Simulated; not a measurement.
# Bands, cutoff and cost in G0W0 for MoSTe/MoSTe (bilayer of trigonal-prismatic sheets)

Aim: see how the G0W0 gap of MoSTe/MoSTe (bilayer of trigonal-prismatic sheets) on PBE moves with empty bands and screening cutoff, and what each rung costs.

Method: G0W0 on PBE, plane waves, PAW; PAW set soft_1.

## 1. Set-up

The cell holds 6 atoms: 2 Mo, 2 S and 2 Te. Cell: a = 3.326 Å, b = 3.326 Å, c = 43.700 Å, α = 90.0°, β = 90.0°, γ = 120.0°. Regions: layer 1 (MoSTe), 3 atoms (1 Mo, 1 S and 1 Te); layer 2 (MoSTe), 3 atoms (1 Mo, 1 S and 1 Te). Vacuum lies along c.

The structure was relaxed with PBE-D3(BJ). The runs that relaxed it are not among those shown. Spin-orbit coupling is left out unless a step names it. The Coulomb interaction is cut off across the vacuum.

## 2. 249 empty bands, screening to 41 eV

G0W0 replaces the xc potential by the self-energy, built once from these orbitals. Only a window of levels is corrected, while the sums run over the empty bands that the input names. This step takes PAW set soft_1 files.

File input.yaml:

```yaml
crystal:
  lattice:
    - [3.3255730885, 0.0, 0.0]
    - [-1.6627865443, 2.8800307768, 0.0]
    - [0.0, 0.0, 43.7]
  atoms:
    - { symbol: Mo, position: [0.3333333333, 0.6666666667, 0.4264912392] }
    - { symbol: S, position: [0.6666666667, 0.3333333333, 0.460264441] }
    - { symbol: Te, position: [0.6666666667, 0.3333333333, 0.3827576964] }
    - { symbol: Mo, position: [0.3333333333, 0.6666666667, 0.5735087608] }
    - { symbol: S, position: [0.6666666667, 0.3333333333, 0.539735559] }
    - { symbol: Te, position: [0.6666666667, 0.3333333333, 0.6172423036] }
  periodic: [true, true, false]
kpoints:
  mp_grid: { grid: [6, 6, 1] }
hamiltonian:
  xc: pbe
  pseudopotentials: { kind: paw, paw: { folder: soft_1 } }
scf:
  occupations: { method: fixed }
gw:
  n_empty_bands: 249
  ecut_chi: 41
  qp_bands: [v2, c2]
  qp_kpoints: band_edges
  screening: { model: contour_deformation }
```

Run with:

```sh
> dft run input.yaml --threads 8 --pin off --max-ram 17510MiB --backend cpu --events-out ev --progress --plain --runs-dir out
```

Numbers of over 12 decimals in the logs are rounded to 6 here.

Log:

```text
Engine: dft, aarch64-unknown-linux-gnu
Pseudopotentials: kind: paw
Pseudopotential: Mo, paw, valence charge 14, recommended cutoff 420 eV (normal), soft_1/Mo.paw
Pseudopotential: S, paw, valence charge 6, recommended cutoff 420 eV (normal), soft_1/S.paw
Pseudopotential: Te, paw, valence charge 16, recommended cutoff 420 eV (normal), soft_1/Te.paw
Functional definition: PBE
  parameter kappa = 0.804
  parameter beta = 0.066725
  exchange = pbe_x(kappa = kappa, mu = beta*pi^2/3)
  correlation = pbe_c(beta = beta)
Crystal: 6 atoms, lattice volume = 418.548 Å³
Basis set: ecut = 420 eV, 8295 PW (Γ)
Bands: 44, of which v1, the nominal top of the filled ones, is band 36 counted from 1 (35 counted from 0)
Symmetry: 12 space group operations
Space group: P-6m2 (ITA 187), of the structure as read, at distance tolerance 7.5e-5 Å
k-points: 7 of 36 (time reversal used)
Non-local potential: Mo, projectors of the file, l = 0: 3, l = 1: 2, l = 2: 2, l = 3: 1
Non-local potential: S, projectors of the file, l = 0: 2, l = 1: 2, l = 2: 1
Non-local potential: Te, projectors of the file, l = 0: 2, l = 1: 2, l = 2: 2, l = 3: 1
PAW form: soft (Blöchl's): semilocal exchange-correlation on the pseudo side does not see the compensation charge
PAW one-centre angular grid: Mo, 590 points (default); XC on 64 Gauss nodes
PAW one-centre angular grid: S, 110 points (default); XC on 64 Gauss nodes
PAW one-centre angular grid: Te, 590 points (default); XC on 64 Gauss nodes
Initial density: superposition of atomic densities (neutral atoms: chi_scale 0, normalization atom)
Initial wavefunctions: pseudopotential atomic-orbital guess
Functional: x = pbe(κ = 0.804, μ = 0.219515), c = pbe(β = 0.066725)
SCF iter   1: F=—  HF=-25681.602456 eV  |F-HF|=—  |Δ(HF+E_count)|=         —  Δρ=3.69e-2  dr2=1.08e1  ethr=3.10e-3  ⟨swp⟩=7.4  Hψ=1585  notcnv=0  defer=35
preconditioner: auto → Resta (q_TF=auto, 2.035 Å⁻¹)  ε∞=2.8  [insulator: Δε(μ)=1.064 eV  Ē_g=8.093 eV  n_scr=28 (ndim 8)  ℏωp=10.9 eV  f_vac=0.667  ε∞_Penn≈2.8  vacuum switching on, ρ_ref=4.7e-3 e/Å³]
SCF iter   2: F=—  HF=-25680.293623 eV  |F-HF|=—  |Δ(HF+E_count)|=    1.31e0  Δρ=2.17e-2  dr2=8.38e0  ethr=3.10e-3  ⟨swp⟩=4.6  Hψ=830  notcnv=0  defer=38
SCF iter   3: F=—  HF=-25679.416706 eV  |F-HF|=—  |Δ(HF+E_count)|=   8.77e-1  Δρ=1.01e-2  dr2=5.75e-1  ethr=3.10e-3  ⟨swp⟩=4.3  Hψ=648  notcnv=0  defer=36
SCF iter   4: F=—  HF=-25679.355152 eV  |F-HF|=—  |Δ(HF+E_count)|=   6.16e-2  Δρ=4.37e-3  dr2=3.49e-1  ethr=7.98e-4  ⟨swp⟩=3.6  Hψ=494  notcnv=0  defer=42
SCF iter   5: F=—  HF=-25679.328756 eV  |F-HF|=—  |Δ(HF+E_count)|=   2.64e-2  Δρ=1.91e-3  dr2=2.67e-2  ethr=4.84e-4  ⟨swp⟩=3.0  Hψ=421  notcnv=0  defer=42
SCF iter   6: F=—  HF=-25679.331072 eV  |F-HF|=—  |Δ(HF+E_count)|=   2.32e-3  Δρ=9.14e-4  dr2=6.84e-3  ethr=3.71e-5  ⟨swp⟩=3.6  Hψ=625  notcnv=0  defer=42
SCF iter   7: F=—  HF=-25679.331253 eV  |F-HF|=—  |Δ(HF+E_count)|=   1.82e-4  Δρ=4.90e-4  dr2=2.03e-3  ethr=9.50e-6  ⟨swp⟩=3.9  Hψ=579  notcnv=0  defer=42
SCF iter   8: F=—  HF=-25679.331020 eV  |F-HF|=—  |Δ(HF+E_count)|=   2.33e-4  Δρ=1.80e-4  dr2=2.92e-4  ethr=2.82e-6  ⟨swp⟩=3.0  Hψ=500  notcnv=0  defer=42
SCF iter   9: F=—  HF=-25679.331006 eV  |F-HF|=—  |Δ(HF+E_count)|=   1.44e-5  Δρ=2.99e-5  dr2=1.18e-5  ethr=4.06e-7  ⟨swp⟩=3.1  Hψ=561  notcnv=0  defer=42
SCF iter  10: F=—  HF=-25679.331006 eV  |F-HF|=—  |Δ(HF+E_count)|=   3.52e-7  Δρ=1.61e-5  dr2=1.50e-6  ethr=1.63e-8  ⟨swp⟩=3.0  Hψ=577  notcnv=0  defer=38
SCF iter  11: F=-25679.331006 eV  HF=-25679.331006 eV  |F-HF|=2.98e-8  |Δ(HF+E_count)|=   8.27e-8  Δρ=2.77e-6  dr2=4.33e-8  ethr=1.39e-10  ⟨swp⟩=17.9  Hψ=2291  notcnv=0
SCF 1 converged in 11 iterations: F = -25679.331006 eV  dr2 = 4.33e-8
  greatest PAW one-centre occupation: 0.999 electrons in one spin orbital (limit 2), on the Mo atom at site 3 (counted from 0), in its partial waves of l = 0
NSCF: frozen V_eff on 7 k-points
G₀W₀ screening: q 1/7
[... further progress lines ...]
SCF converged after 11 iterations
Free energy (F): -25679.331006 eV
Harris-Foulkes:  -25679.331006 eV  (|F-HF|=2.98e-8)
Internal energy: -25679.331006 eV  (E = F + TS)
E sigma→0 (E₀):  -25679.331006 eV
Fermi energy:    -3.852141 eV
--- Per-component energies (eV) ---
  E_band       = -1894.545176
  E_kinetic    = 1402.711748
  E_local      = -314653.344711  (includes V_loc(G=0)·N_el)
  E_nonlocal   = 499.772871
  E_hartree    = 156399.523927
  E_xc         = -775.714305
  E_vxc        = -809.516694  (∫ρ·V_xc dr)
  E_paw        = -16984.945482  (= ΣΔE_a)
  E_vpaw       = -1133.222322  (= ΣTr[D̂ρ^β])
  E_aug_tail   = 0.000273  (compensation charges beyond the density's cutoff)
  E_ewald      = 148432.664673
  E_smearing   = -0.000000  (= −TS)
  E_closure    = -0.000000  (closes the sum)
  Σ components = -25679.331006   (vs F -25679.331006, Δ=0.00e0)
--- Band table (eV; the first three rows and the last of 7) ---
  k-point 0: bands = [... 32 lower, -5.3446, -5.3446, -4.8138, -3.8521, -1.8641 (-1.8641°), -1.8641 (-1.8641°), -1.7659 (-1.7659°), -1.7659 (-1.7659°), ... 4 higher]
  k-point 1: bands = [... 32 lower, -5.5600, -5.5585, -4.9104, -4.3215, -2.5232, -2.4281, -2.1011, -1.8872, ... 4 higher]
  k-point 2: bands = [... 32 lower, -5.5119, -5.2628, -5.2517, -5.1414, -3.0773, -2.9741, -2.5418, -2.5046, ... 4 higher]
  k-point 6: bands = [... 32 lower, -6.7120, -6.3108, -4.7539, -4.7445, -3.2367, -3.2357, -2.3754, -2.1821, ... 4 higher]
  ° read free of the cell's end (the report's vacuum.weakly_bound_levels)
--- G₀W₀: contour deformation, 7 samples at zero and on the imaginary axis and 1 off it, 36 q-points, 249 empty bands' worth ---
  eigenvalues of the whole cell's RPA ε∞ on this k-mesh (on a slab, of 1 + 4πα/V) = 1.2620, 6.3536, 6.3536; static W/v taken at q = 0 is 0.303520
  gw.qp_kpoints: band_edges: 6 of 7 stored k-points solved, in 1 pass; an edge of the gap read off the rows below is read off those points alone
    valence top: of the k-points left out ik 3 came nearest to being solved in a further pass, in band 36 (counted from 1, as in the quasiparticle table): it holds the edge there only if its correction is more favourable than any solved in that band by at least 1.070 eV; those differ by 0.131 eV
    conduction bottom: of the k-points left out ik 3 came nearest to being solved in a further pass, in band 37 (counted from 1, as in the quasiparticle table): it holds the edge there only if its correction is more favourable than any solved in that band by at least 0.577 eV; those differ by 0.190 eV
    ik  band        ε_KS         Σx   Σc(E_QP)       V_xc       Z   E_QP_lin       E_QP  E_QP is
     0    35     -4.8138   -17.9155     1.2438   -16.9538  0.7079    -4.5344    -4.5317  root
     0    36     -3.8521   -18.8309     1.0586   -18.1747  0.7226    -3.4524    -3.4498  root
     0    37     -1.8641   -13.7655    -3.6847   -18.3264  0.7132    -0.9539    -0.9880  root
     0    38     -1.8641   -13.7655    -3.6847   -18.3264  0.7132    -0.9539    -0.9880  root
     1    35     -4.9104   -18.4361     1.4648   -17.2788  0.7099    -4.6053    -4.6028  root
     1    36     -4.3215   -18.7987     1.3636   -17.8012  0.7219    -3.9582    -3.9554  root
     1    37     -2.5232   -12.8414    -3.3695   -16.9750  0.7280    -1.7372    -1.7590  root
     1    38     -2.4281   -13.0375    -3.4086   -17.2566  0.7290    -1.5913    -1.6176  root
     2    35     -5.2517   -18.6131     1.5584   -17.3577  0.7258    -4.9511    -4.9487  root
     2    36     -5.1414   -18.5322     1.6893   -17.1333  0.7123    -4.8532    -4.8509  root
     2    37     -3.0773   -13.6468    -3.4971   -17.9673  0.7226    -2.2281    -2.2539  root
     2    38     -2.9741   -13.7609    -3.5047   -18.1046  0.7216    -2.1067    -2.1351  root
     4    35     -4.9856   -18.8317     1.5376   -17.6281  0.7143    -4.6545    -4.6516  root
     4    36     -4.7396   -18.8126     1.5327   -17.6184  0.7211    -4.4040    -4.4012  root
     4    37     -3.2892   -13.3505    -3.1619   -17.2932  0.7315    -2.4895    -2.5085  root
     4    38     -3.1637   -13.7800    -3.2148   -17.8281  0.7291    -2.3055    -2.3304  root
     5    35     -4.9397   -18.2737     1.1867   -17.4293  0.7181    -4.6001    -4.5974  root
     5    36     -4.8304   -18.5172     1.1864   -17.6982  0.7189    -4.4661    -4.4630  root
     5    37     -3.0163   -14.3063    -3.4503   -18.6061  0.7177    -2.1383    -2.1669  root
     5    38     -2.9297   -14.4481    -3.4832   -18.7957  0.7154    -2.0339    -2.0653  root
     6    35     -4.7539   -18.3450     0.7807   -17.9806  0.7177    -4.3413    -4.3376  root
     6    36     -4.7445   -18.3560     0.7715   -18.0060  0.7181    -4.3265    -4.3229  root
     6    37     -3.2367   -15.6400    -3.4428   -20.0369  0.7110    -2.2479    -2.2826  root
     6    38     -3.2357   -15.6484    -3.4394   -20.0421  0.7110    -2.2465    -2.2813  root
```

Run time: 92 s. Hardware: 8 threads of Arm Neoverse V1, shared host; peak memory 4.6 GiB.

Numbers from this step:

```yaml
bands_summed: 285
plane_waves_in_the_screening_matrix: 255
q_points_in_the_mesh: 36
g0w0_gap_on_the_mesh: 0.9413 eV
k_of_the_valence_top: 0, 0, 0
k_of_the_conduction_bottom: 0.1667, 0.1667, 0
starting_gap_on_the_mesh: 0.5629 eV
z_at_the_valence_top: 0.7226
z_at_the_conduction_bottom: 0.7315
least_direct_g0w0_gap_on_the_computed_points: 1.893 eV
```

The gap on the mesh goes from 0.56 eV to 0.94 eV, a correction of +0.38 eV. Between the two edge states, bare exchange in place of the xc potential would open the gap by 4.60 eV, and correlation takes back 4.22 eV.

## 3. 617 empty bands, screening to 75 eV

Another rung: the empty bands reach about as high as the screening cutoff, so the two stay in balance.

Changes to input.yaml since step 2:

```diff
@@ -20,5 +20,6 @@
   occupations: { method: fixed }
+  convergence: { dr2_threshold: 1.0e-10 }
 gw:
-  n_empty_bands: 249
-  ecut_chi: 41
+  n_empty_bands: 617
+  ecut_chi: 75.0
   qp_bands: [v2, c2]
```

Log:

```text
[...]
Crystal: 6 atoms, lattice volume = 418.548 Å³
Basis set: ecut = 420 eV, 8295 PW (Γ)
Bands: 44, of which v1, the nominal top of the filled ones, is band 36 counted from 1 (35 counted from 0)
[... 1 set-up line as in the run before ...]
[...]
k-points: 7 of 36 (time reversal used)
[...]
SCF iter   1: F=—  HF=-25681.602456 eV  |F-HF|=—  |Δ(HF+E_count)|=         —  Δρ=3.69e-2  dr2=1.08e1  ethr=3.10e-3  ⟨swp⟩=7.4  Hψ=1585  notcnv=0  defer=35
[...]
SCF iter  14: F=-25679.331006 eV  HF=-25679.331006 eV  |F-HF|=8.73e-11  |Δ(HF+E_count)|=  1.46e-11  Δρ=9.62e-8  dr2=4.51e-11  ethr=1.00e-12  ⟨swp⟩=18.0  Hψ=2101  notcnv=0
SCF 1 converged in 14 iterations: F = -25679.331006 eV  dr2 = 4.51e-11
[...]
NSCF: frozen V_eff on 7 k-points
G₀W₀ screening: q 1/7
[... further progress lines ...]
SCF converged after 14 iterations
Free energy (F): -25679.331006 eV
[...]
Internal energy: -25679.331006 eV  (E = F + TS)
E sigma→0 (E₀):  -25679.331006 eV
Fermi energy:    -3.852060 eV
[...]
--- Band table (eV; the first three rows and the last of 7) ---
  k-point 0: bands = [... 32 lower, -5.3445, -5.3445, -4.8137, -3.8521, -1.8640 (-1.8640°), -1.8640 (-1.8640°), -1.7658 (-1.7658°), -1.7658 (-1.7658°), ... 4 higher]
  k-point 1: bands = [... 32 lower, -5.5599, -5.5584, -4.9103, -4.3214, -2.5231, -2.4280, -2.1010, -1.8871, ... 4 higher]
  k-point 2: bands = [... 32 lower, -5.5118, -5.2627, -5.2516, -5.1413, -3.0773, -2.9741, -2.5417, -2.5045, ... 4 higher]
  k-point 6: bands = [... 32 lower, -6.7119, -6.3107, -4.7539, -4.7444, -3.2366, -3.2356, -2.3753, -2.1821, ... 4 higher]
  ° read free of the cell's end (the report's vacuum.weakly_bound_levels)
[...]
0    35     -4.8137   -17.9156     0.9624   -16.9539  0.7009    -4.8131    -4.8131  root
     0    36     -3.8521   -18.8310     0.7151   -18.1747  0.7140    -3.7933    -3.7932  root
     0    37     -1.8640   -13.7655    -4.0109   -18.3264  0.7039    -1.3025    -1.3141  root
     0    38     -1.8640   -13.7655    -4.0109   -18.3264  0.7039    -1.3025    -1.3141  root
     1    35     -4.9103   -18.4361     1.1704   -17.2788  0.7024    -4.8973    -4.8972  root
     1    36     -4.3214   -18.7988     1.0309   -17.8013  0.7138    -4.2880    -4.2880  root
     1    37     -2.5231   -12.8414    -3.6882   -16.9750  0.7212    -2.0712    -2.0777  root
     1    38     -2.4280   -13.0375    -3.7365   -17.2566  0.7223    -1.9375    -1.9455  root
[...]
6    35     -4.7539   -18.3451     0.4700   -17.9806  0.7111    -4.6485    -4.6482  root
     6    36     -4.7444   -18.3560     0.4598   -18.0061  0.7115    -4.6348    -4.6345  root
     6    37     -3.2366   -15.6401    -3.7723   -20.0369  0.7026    -2.5990    -2.6120  root
     6    38     -3.2356   -15.6485    -3.7688   -20.0421  0.7026    -2.5978    -2.6108  root
```

The job ended after 8.5 min (8 threads; peak memory 13 GiB).

Numbers from this step:

```yaml
bands_summed: 653
plane_waves_in_the_screening_matrix: 643
q_points_in_the_mesh: 36
g0w0_gap_on_the_mesh: 0.9860 eV
k_of_the_valence_top: 0, 0, 0
k_of_the_conduction_bottom: 0.1667, 0.1667, 0
starting_gap_on_the_mesh: 0.5629 eV
z_at_the_valence_top: 0.7140
z_at_the_conduction_bottom: 0.7251
least_direct_g0w0_gap_on_the_computed_points: 1.924 eV
```

Against the run with 6×6×1 mesh, 249 empty bands, screening to 41 eV, PAW set soft_1 files, the gap moves by +0.04 eV.

## 4. Convergence and cost

Times are wall times on 8 threads of Arm Neoverse V1, shared host, good to a factor of about two.

```csv
mesh,files,frequency,bands summed,cutoff (eV),start (eV),G0W0 (eV),time,host memory (GiB)
6×6×1,PAW set soft_1,contour deformation,285,41,0.563,0.941,92 s,4.6
6×6×1,PAW set soft_1,contour deformation,653,75,0.563,0.986,8.5 min,13
```

The parts of the quasiparticle energy at the two band edges (eV; QP = start + Σx + Σc − Vxc):

```csv
run,edge,start,Σx,Σc,Vxc,Z,QP
285 bands,valence top,-3.85,-18.83,1.06,-18.17,0.72,-3.45
285 bands,conduction bottom,-3.29,-13.35,-3.16,-17.29,0.73,-2.51
653 bands,valence top,-3.85,-18.83,0.72,-18.17,0.71,-3.79
653 bands,conduction bottom,-3.29,-13.35,-3.46,-17.29,0.73,-2.81
```

## 5. What came out

```json
{
  "285 bands, 41 eV": "0.941 eV",
  "653 bands, 75 eV": "0.986 eV",
  "estimated limit in bands and cutoff": "1.02 eV",
  "mesh and start": "6×6×1, PBE"
}
```

What this shows: A line in one over the bands through the two rungs gives 1.02 eV, +0.03 eV from the top rung; with two points alone it is an unchecked estimate. The rungs stand 0.08 eV (285 bands) and 0.03 eV (653 bands) from it. From 285 to 653 bands the gap moves by +0.04 eV while the time grows 5.5-fold. Σc changes by −0.34 eV at the valence top and −0.30 eV at the conduction bottom, so the levels themselves move more than the gap between them. The 6×6×1 mesh misses a band edge: over a band path and its finer mesh (run apart) the PBE gap is 0.52 eV, so the G0W0 gap over the zone may lie about 0.04 eV below its value on the mesh. The mesh in the plane is coarse for a sheet; gap and any exciton binding can still move on denser ones. The many-body steps are scalar-relativistic: spin-orbit coupling is not in them.

[Paths, hosts, dates, memory and timing lines, banners, echoed tables and standing remarks are left out of the program output.]

[Logs are printed without paths, hosts, clocks, repeated set-up lines and the standing remarks that a program may print on its own settings, such as how far it seeks lower states.]

[Runs of the session that timed out or met a known fault of the program may be left out.]

[Cells called generated may have been cut or substituted from an entry of the Crystallography Open Database or the Materials Project.]

[Hosts, paths, dates, database ids (printed as entryN), source tags and the programs' standing remarks are cut or masked in the printed files.]
